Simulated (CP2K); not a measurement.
Consider dimethyl sulfite at its PBE geometry (Å).

```xyz
12

C     1.9837    0.8979    1.2435
O     0.5696    0.6270    1.0443
S     0.2494    0.0717   -0.4874
O     0.8354   -1.2602   -0.6636
O    -1.3334   -0.0933   -0.0364
C    -2.1544   -0.6820   -1.0816
H     2.3375    1.6837    0.5599
H     2.5772   -0.0165    1.1117
H     2.0645    1.2478    2.2774
H    -3.1581   -0.7525   -0.6503
H    -2.1813   -0.0396   -1.9740
H    -1.7901   -1.6840   -1.3436
```

Method: CP2K XAS_TDP, all-electron GAPW, PBEh(45%), aug-cc-pVDZ, TDA, GW2X-corrected core level, ZORA, spin–orbit coupling.

**Question.** Where do the S L₂,₃-edge lines lie, and how strong are they?

Leading lines: S3 171.23 eV. The leading line of an atom is its first one with 35 % of the strongest within 2.5 eV of its lowest line over the strength cut. Core ionisation energies at this level: S3 175.46/175.53/176.66 eV; the 2p½ level lies 1.17 eV above the 2p3/2 pair.

The first six lines of each atom computed with a strength over 0.0003:

| atom | energy (eV) | states | strength, one atom | above the computed threshold |
| --- | --- | --- | --- | --- |
| S3 (bonded to 3 O) | 169.87 | 2 | 0.0010 |  |
|  | 170.16 | 1 | 0.0011 |  |
|  | 170.90 | 1 | 0.0004 |  |
|  | 170.93 | 1 | 0.0006 |  |
|  | 171.23 | 1 | 0.0021 |  |
|  | 171.39 | 1 | 0.0006 |  |

Lines are vertical, at one geometry, with no vibrational structure. GW2X ionisation energies and lines can be off by 1 to 2 eV either way, and a good line position may hide errors that cancel. Rydberg lines, and the discretised continuum above threshold, depend on the basis and the box.

Cost of the run (CP2K, core-level spectrum, PBEh(45%), all-electron, C2H6O3S, 12 atoms, basis aug-cc-pVDZ): 28 s of wall time on 2 threads of Intel Xeon Platinum 8488C (Sapphire Rapids), shared host.

[Banner, clock and machine lines of the logs are left out without a mark of their own.]

[Logs are printed without paths, hosts, clocks, repeated set-up lines and the standing remarks that a program may print on its own settings, such as how far it seeks lower states.]

[Hosts, paths, dates, database ids (printed as entryN), source tags and the programs' standing remarks are cut or masked in the printed files.]
